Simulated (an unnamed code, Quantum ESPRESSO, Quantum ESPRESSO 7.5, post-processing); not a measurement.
# 1T-GeS2, layer by layer

Aim: screening, gap and ionisation potential of 1T-GeS2 against the number of layers.

Method: plane-wave DFT, RPBE, GBRV ultrasoft pseudopotentials made under PBE (geometry by the unnamed code with PAW datasets; geometry under PBE and PBE-D3(BJ)), in Quantum ESPRESSO 7.5.

**1. The starting structure**

The cell holds 3 atoms: 2 S and 1 Ge. Cell: a = 3.450 Å, b = 3.450 Å, c = 18.789 Å, α = 90.0°, β = 90.0°, γ = 120.0°. It derives from GeS2. Vacuum lies along c.

This sheet is a model structure: its symmetry is held, and its stability is not tested here.

**2. Geometry from the unnamed code, 1 layer**

The geometry comes first, from a plane-wave PAW code, so that the later runs on this slab share one structure.

File input.yaml:

```yaml
crystal:
  lattice:
    - [3.45, 0.0, 0.0]
    - [-1.725, 2.9877876431, 0.0]
    - [0.0, 0.0, 18.788854382]
  atoms:
    - { symbol: S, position: [0.6666666667, 0.3333333333, 0.4523958634] }
    - { symbol: Ge, position: [0.0, 0.0, 0.5] }
    - { symbol: S, position: [0.3333333333, 0.6666666667, 0.5476041366] }
kpoints:
  mp_grid: { grid: [12, 12, 1] }
hamiltonian:
  xc: pbe
scf:
  occupations: { method: fermi_dirac, width: 0.05 }
  convergence: { dr2_threshold: 1.0e-08 }
efield:
  axis: 3
  dipole_correction: true
  ramp_position: 0.97
  ramp_width: 0.04
relax:
  f_tol: 0.01
  cell: { fix: [c, alpha, beta] }
output:
  write_potential: true
  write_density: true
  volumetric_format: npy
```

Run with:

```
$ dft run input.yaml --threads 4 --pin off --max-ram 8192MiB --backend cpu --events-out ev --progress --plain --runs-dir out
```

Planned after this: self-consistent run, 1 layer: no field; potential by pp.x, 1 layer; SCF with pw.x, 1 layer: field 0.1 V/Å; bands along a path, 1 layer: no field; polarisability from the dipole between 0 and 0.1 V/A, 1 layer; geometry from the unnamed code, 2 layers; SCF with pw.x, 2 layers: no field; electrostatic potential, 2 layers; self-consistent run, 2 layers: field 0.1 V/Å; band structure, 2 layers: no field; polarisability from the dipole between 0 and 0.1 V/A, 2 layers; geometry from the unnamed code, 3 layers; self-consistent run, 3 layers: no field; potential by pp.x, 3 layers; ground state, 3 layers: field 0.1 V/Å; bands along a path, 3 layers: no field; polarisability from the dipole between 0 and 0.1 V/A, 3 layers; the series side by side; by hand. Settings of the main run: tefield on, dipfield on, cutoff 40 Ry, input dft RPBE, smearing, fd smearing, smearing width 0.004 Ry, edir 3, emaxpos 0.97, eopreg 0.04, eamp 0 Hartree a.u., nbnd 17, SCF threshold 1.00e-9 Ry, gbrv-pbe-1.5 potentials, 12×12×1 k-mesh, mpi ranks 4, pools 4, omp threads 1, 1 layers.

Before running: what should come out for the 4πα/A of 1 layer; gap along the path, 1 layer; 4πα/A of 2 layers; and gap along the path, 2 layers?

The sheet polarisability 4πα/A grows as 4.71, 9.67 and 14.63 Å for 1, 2 and 3 layers (RPBE, GBRV ultrasoft (made under PBE)). The last layer adds 5.77 Å between the outermost mean planes and 4.97 Å of 4πα/A; 1 − 1/ε = 0.860 gives ε = 7.2 along the normal for the stacked crystal at this spacing. The gap runs 0.83, 0.77 and 0.77 eV.

| Quantity | Value |
| --- | --- |
| 4πα/A of 1 layer | 4.71 Å |
| gap along the path, 1 layer | 0.83 eV |
| Kohn-Sham ionisation potential, 1 layer | 6.41 eV |
| 4πα/A of 2 layers | 9.67 Å |
| gap along the path, 2 layers | 0.77 eV |
| Kohn-Sham ionisation potential, 2 layers | 6.32 eV |
| 4πα/A of 3 layers | 14.63 Å |
| gap along the path, 3 layers | 0.77 eV |
| Kohn-Sham ionisation potential, 3 layers | 6.31 eV |

The single layer was relaxed under plain PBE (a = 3.445 Å), the stacks with a dispersion correction (a = 3.415 Å for two layers), so the first step mixes stacking with a strain of -0.9 %. The nearest atoms of neighbouring layers lie 3.56 Å apart. With 1 − 1/ε so near one, ε is touchy: 0.1 Å more spacing would give ε = 6.5. One stacking was chosen. The ions are clamped in the field. Semilocal gaps are too small and shrink less with thickness than quasiparticle gaps, which also feel the screening by neighbours. Spin-orbit coupling is left out; depending on the atoms that carry the levels of interest, it can split and shift them by some tens of meV.

Wall times in the study that this comes from, which may hold more runs than are used here (GeS2), on shared hosts:

| program | run | level | atoms | k-mesh | cutoff | hardware | runs | wall time |
| --- | --- | --- | --- | --- | --- | --- | --- | --- |
| unnamed code | cell relaxation | PBE | 3 | 12×12×1 | 420 eV | 4 threads of Arm Neoverse V2 | 1 | 9.2 s |
| unnamed code | cell relaxation | PBE-D3(BJ) | 6 | 12×12×1 | 420 eV | 4 threads of Arm Neoverse V2 | 1 | 24 s |
| unnamed code | cell relaxation | PBE-D3(BJ) | 9 | 12×12×1 | 420 eV | 4 threads of Arm Neoverse V2 | 1 | 61 s |

Each time is that of one step. Some steps read the files of earlier runs, which need not all be listed here.

[Logs are printed without paths, hosts, clocks, repeated set-up lines and the standing remarks that a program may print on its own settings, such as how far it seeks lower states.]

[Hosts, paths, dates, database ids (printed as entryN), source tags and the programs' standing remarks are cut or masked in the printed files.]

[Maps of the electrostatic potential energy from the unnamed code leave out the sawtooth potential of an applied field or a dipole correction, so their vacuum need not be flat; planar profiles and work functions include it.]
